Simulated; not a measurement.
# Residual resistivity of an alloy: Ag(111) with 4 layers of random Ag-Nb, 2x2, part 2 of 2

How strongly does chemical disorder scatter in Ag(111) with 4 layers of random Ag-Nb, 2x2?

unnamed code; plane-wave DFT, PBE, PAW files; ballistic transport by layer matching (Landauer), zero bias; PAW set soft_1.

So far. Step 3 (With 8 alloy layers): Over the solved energies the transmission per spin lies between 0.780 and 0.815, out of 3.27 channels of the lead on average (up to 3.33).

## (4) With 12 alloy layers

In 12 layers a share of 0.5 of the sites is given to Nb at random. A fresh draw is used; the growth of the resistance with length is what counts.

System of this step: Ag(111) with 12 layers of random Ag-Nb, 2x2. The cell holds 72 atoms: 48 Ag and 24 Nb. Cell: a = 5.779 Å, b = 5.779 Å, c = 42.465 Å, α = 90.0°, β = 90.0°, γ = 120.0°. It derives from Ag. Regions: lead, 24 atoms (24 Ag); scattering region, 48 atoms (24 Nb and 24 Ag). The structure is stacked along c, and the current runs across the ab planes.

File input.yaml:

```yaml
crystal:
  lattice:
    - [5.7787594586, 0.0, 0.0]
    - [-2.8893797293, 5.0045524935, 0.0]
    - [0.0, 0.0, 42.4650360593]
  atoms:
    - { symbol: Ag, position: [0.0, 0.0, 0.0277777778] }
    - { symbol: Ag, position: [0.0, 0.5, 0.0277777778] }
    - { symbol: Ag, position: [0.5, 0.0, 0.0277777778] }
    - { symbol: Ag, position: [0.5, 0.5, 0.0277777778] }
    - { symbol: Ag, position: [0.1666666667, 0.3333333333, 0.0833333333] }
    - { symbol: Ag, position: [0.1666666667, 0.8333333333, 0.0833333333] }
    - { symbol: Ag, position: [0.6666666667, 0.3333333333, 0.0833333333] }
    - { symbol: Ag, position: [0.6666666667, 0.8333333333, 0.0833333333] }
    - { symbol: Ag, position: [0.3333333333, 0.1666666667, 0.1388888889] }
    - { symbol: Ag, position: [0.3333333333, 0.6666666667, 0.1388888889] }
    - { symbol: Ag, position: [0.8333333333, 0.1666666667, 0.1388888889] }
    - { symbol: Ag, position: [0.8333333333, 0.6666666667, 0.1388888889] }
    - { symbol: Nb, position: [0.0, 0.0, 0.1944444444] }
    - { symbol: Ag, position: [0.0, 0.5, 0.1944444444] }
    - { symbol: Nb, position: [0.5, 0.0, 0.1944444444] }
    - { symbol: Nb, position: [0.5, 0.5, 0.1944444444] }
    - { symbol: Nb, position: [0.1666666667, 0.3333333333, 0.25] }
    - { symbol: Ag, position: [0.1666666667, 0.8333333333, 0.25] }
    - { symbol: Nb, position: [0.6666666667, 0.3333333333, 0.25] }
    - { symbol: Ag, position: [0.6666666667, 0.8333333333, 0.25] }
    - { symbol: Ag, position: [0.3333333333, 0.1666666667, 0.3055555556] }
    - { symbol: Ag, position: [0.3333333333, 0.6666666667, 0.3055555556] }
    - { symbol: Ag, position: [0.8333333333, 0.1666666667, 0.3055555556] }
    - { symbol: Ag, position: [0.8333333333, 0.6666666667, 0.3055555556] }
    - { symbol: Nb, position: [0.0, 0.0, 0.3611111111] }
    - { symbol: Nb, position: [0.0, 0.5, 0.3611111111] }
    - { symbol: Ag, position: [0.5, 0.0, 0.3611111111] }
    - { symbol: Ag, position: [0.5, 0.5, 0.3611111111] }
    - { symbol: Nb, position: [0.1666666667, 0.3333333333, 0.4166666667] }
    - { symbol: Nb, position: [0.1666666667, 0.8333333333, 0.4166666667] }
    - { symbol: Ag, position: [0.6666666667, 0.3333333333, 0.4166666667] }
    - { symbol: Ag, position: [0.6666666667, 0.8333333333, 0.4166666667] }
    - { symbol: Nb, position: [0.3333333333, 0.1666666667, 0.4722222222] }
    - { symbol: Nb, position: [0.3333333333, 0.6666666667, 0.4722222222] }
    - { symbol: Nb, position: [0.8333333333, 0.1666666667, 0.4722222222] }
    - { symbol: Nb, position: [0.8333333333, 0.6666666667, 0.4722222222] }
    - { symbol: Ag, position: [0.0, 0.0, 0.5277777778] }
    - { symbol: Nb, position: [0.0, 0.5, 0.5277777778] }
    - { symbol: Ag, position: [0.5, 0.0, 0.5277777778] }
    - { symbol: Nb, position: [0.5, 0.5, 0.5277777778] }
    - { symbol: Nb, position: [0.1666666667, 0.3333333333, 0.5833333333] }
    - { symbol: Nb, position: [0.1666666667, 0.8333333333, 0.5833333333] }
    - { symbol: Nb, position: [0.6666666667, 0.3333333333, 0.5833333333] }
    - { symbol: Ag, position: [0.6666666667, 0.8333333333, 0.5833333333] }
    - { symbol: Ag, position: [0.3333333333, 0.1666666667, 0.6388888889] }
    - { symbol: Ag, position: [0.3333333333, 0.6666666667, 0.6388888889] }
    - { symbol: Ag, position: [0.8333333333, 0.1666666667, 0.6388888889] }
    - { symbol: Nb, position: [0.8333333333, 0.6666666667, 0.6388888889] }
    - { symbol: Ag, position: [0.0, 0.0, 0.6944444444] }
    - { symbol: Ag, position: [0.0, 0.5, 0.6944444444] }
    - { symbol: Ag, position: [0.5, 0.0, 0.6944444444] }
    - { symbol: Ag, position: [0.5, 0.5, 0.6944444444] }
    - { symbol: Ag, position: [0.1666666667, 0.3333333333, 0.75] }
    - { symbol: Nb, position: [0.1666666667, 0.8333333333, 0.75] }
    - { symbol: Nb, position: [0.6666666667, 0.3333333333, 0.75] }
    - { symbol: Nb, position: [0.6666666667, 0.8333333333, 0.75] }
    - { symbol: Ag, position: [0.3333333333, 0.1666666667, 0.8055555556] }
    - { symbol: Ag, position: [0.3333333333, 0.6666666667, 0.8055555556] }
    - { symbol: Nb, position: [0.8333333333, 0.1666666667, 0.8055555556] }
    - { symbol: Nb, position: [0.8333333333, 0.6666666667, 0.8055555556] }
    - { symbol: Ag, position: [0.0, 0.0, 0.8611111111] }
    - { symbol: Ag, position: [0.0, 0.5, 0.8611111111] }
    - { symbol: Ag, position: [0.5, 0.0, 0.8611111111] }
    - { symbol: Ag, position: [0.5, 0.5, 0.8611111111] }
    - { symbol: Ag, position: [0.1666666667, 0.3333333333, 0.9166666667] }
    - { symbol: Ag, position: [0.1666666667, 0.8333333333, 0.9166666667] }
    - { symbol: Ag, position: [0.6666666667, 0.3333333333, 0.9166666667] }
    - { symbol: Ag, position: [0.6666666667, 0.8333333333, 0.9166666667] }
    - { symbol: Ag, position: [0.3333333333, 0.1666666667, 0.9722222222] }
    - { symbol: Ag, position: [0.3333333333, 0.6666666667, 0.9722222222] }
    - { symbol: Ag, position: [0.8333333333, 0.1666666667, 0.9722222222] }
    - { symbol: Ag, position: [0.8333333333, 0.6666666667, 0.9722222222] }
kpoints:
  mp_grid: { grid: [4, 4, 1] }
hamiltonian:
  xc: pbe
  pseudopotentials: { kind: paw, paw: { folder: soft_1 } }
scf:
  occupations: { method: fermi_dirac, width: 0.1 }
output:
  transmission: { leads: [[0, 4]], kmesh: [8, 8], e_range: [-0.05, 0.05], de: 0.05 }
  write_potential: true
  write_density: true
  volumetric_format: npy
```

Launch:

```sh
dft run input.yaml --threads 4 --pin off --max-ram 15360MiB --backend cpu --events-out ev --progress --plain --runs-dir out
```

Numbers of over 12 decimals in the logs are rounded to 6 here.

What it wrote:

```text
[...]
Crystal: 72 atoms, lattice volume = 1228.093 Å³
Basis set: ecut = 420 eV, 24081 PW (Γ)
Bands: 735, of which v1, the nominal top of the filled ones, is band 612 counted from 1 (611 counted from 0)
Symmetry: 1 space group operations
[...]
k-points: 10 of 16 (time reversal used)
[...]
SCF iter   1: F=—  HF=-473688.924911 eV  |F-HF|=—  |Δ(HF+E_count)|=         —  Δρ=1.61e-1  dr2=3.10e3  ethr=3.10e-3  ⟨swp⟩=4.2  Hψ=21106  notcnv=0  defer=227
[...]
SCF iter  14: F=-473589.211186 eV  HF=-473589.211186 eV  |F-HF|=1.71e-8  |Δ(HF+E_count)|=   1.23e-8  Δρ=6.41e-7  dr2=1.88e-8  ethr=8.17e-12  ⟨swp⟩=8.8  Hψ=21676  notcnv=0
SCF 1 converged in 14 iterations: F = -473589.211186 eV  dr2 = 1.88e-8
[...]
transmission: 216 of 2142 steps passed
transmission: 432 of 2142 steps passed
[...]
transmission: 2142 of 2142 steps passed
SCF converged after 14 iterations
Free energy (F): -473589.211186 eV
[...]
Internal energy: -473587.484601 eV  (E = F + TS)
E sigma→0 (E₀):  -473588.347894 eV
Entropy (-TS):   -1.726585 eV (-23.980 meV/atom)
Fermi energy:    18.064649 eV
[...]
--- Band table (eV; the first three rows and the last of 10) ---
  k-point 0: bands = [... 608 lower, 18.3266, 18.3418, 18.3847, 18.3990, 18.4230, 18.4583, 18.4829, 18.4898, ... 119 higher]
  k-point 1: bands = [... 608 lower, 18.0242, 18.0570, 18.0759, 18.1324, 18.1582, 18.2057, 18.2157, 18.2809, ... 119 higher]
  k-point 2: bands = [... 608 lower, 17.7786, 17.8325, 17.8437, 17.8645, 17.9269, 17.9687, 17.9817, 18.0334, ... 119 higher]
  k-point 9: bands = [... 608 lower, 17.8295, 17.8832, 17.9134, 17.9285, 17.9640, 17.9780, 18.0235, 18.0379, ... 119 higher]
--- Transmission ---
  basis      : 253 plane waves across, 63 finite elements along
  points     : 34, standing for a mesh of 8 x 8
[...]
channels       : 3.234375e0 a spin
[...]
junction   : crystal 0 to crystal 0, 0.70 to 40.80 Å
    transmission   : 5.632789e-1 a spin
[...]
```

It took 11 min on 4 threads of Intel Xeon Platinum 8488C (Sapphire Rapids), shared host; peak memory 7.6 GiB.

Numbers from this step:

* free energy: -473589.2112 eV
* energy at zero smearing: -473588.3479 eV
* Fermi energy: 18.06 eV
* transmission per spin nearest the Fermi level: 0.5633
* step of the lead's potential: 12.8 meV

Per spin. The transmission, zone mean by energy, zero at the Fermi level:

```csv
energy (eV),"transmission, zone mean"
-0.0500,0.689
0.0000,0.563
0.0500,0.595
```

Over the solved energies the transmission per spin lies between 0.563 and 0.689, out of 3.27 channels of the lead on average (up to 3.33).

## (5) Resistance against length

This step: plane-wave DFT, PBE, PAW files; ballistic transport by layer matching (Landauer), zero bias; residual resistivity from the slope of the area resistance, atoms on the host's lattice; PAW set soft_1.

This step gave:

```
resistivity           : 152.0 µΩ cm
intercept             : 0.6236 fΩ m²
scatter about the fit : 0.009147 fΩ m²
```

Resistance, by row:

```csv
run,length (Å),T,channels N,RA (fΩ m²)
n4,9.437,1.169,3.266,2.051
n8,18.87,0.8031,3.266,3.505
n12,28.31,0.6157,3.266,4.919
```

Area resistance against length of the alloy:

```csv
length of the alloy (Å),area resistance (fΩ m²)
9.44,2.05
18.87,3.50
28.31,4.92
```

The area resistance goes from 2.1 to 4.9 fΩ m² between 9.4 and 28.3 Å, a slope of 152 µΩ cm.

By hand from the end points: (4.919 − 2.051) fΩ m² / (28.31 − 9.44) Å = 152 µΩ cm, since 1 fΩ m² per Å is 1000 µΩ cm.

## (6) What came out

| Quantity | Value |
| --- | --- |
| resistivity from the slope | 152 µΩ cm |
| area resistance over 9.44 Å | 2.05 fΩ m² |
| area resistance over 18.9 Å | 3.50 fΩ m² |
| area resistance over 28.3 Å | 4.92 fΩ m² |

What this shows: The slope gives 152 µΩ cm. The points scatter by 0.0091 fΩ m² about the line, with one random draw a length in a 2x2 cell, so the slope is a rough value. Read with a model of isotropic scattering on a spherical Fermi surface and the lead's 0.87×10¹⁵ S/m², this slope means a mean free path near 5.6 Å (a rough figure, since the alloy's own channel count differs); over these lengths the model's slope is within 3 % of its bulk resistivity, though a free path of a few ångströms strains the picture. The atoms sit on the host's lattice, so scattering by size misfit is left out. With 50 % of Nb, whose own structure is another, this is a hypothetical phase. A lead's potential steps by up to 26 meV from period to period, which the log calls too much, so longer leads could move the result.

[Logs are printed without paths, hosts, clocks, repeated set-up lines and the standing remarks that a program may print on its own settings, such as how far it seeks lower states.]

[Hosts, paths, dates, database ids (printed as entryN), source tags and the programs' standing remarks are cut or masked in the printed files.]
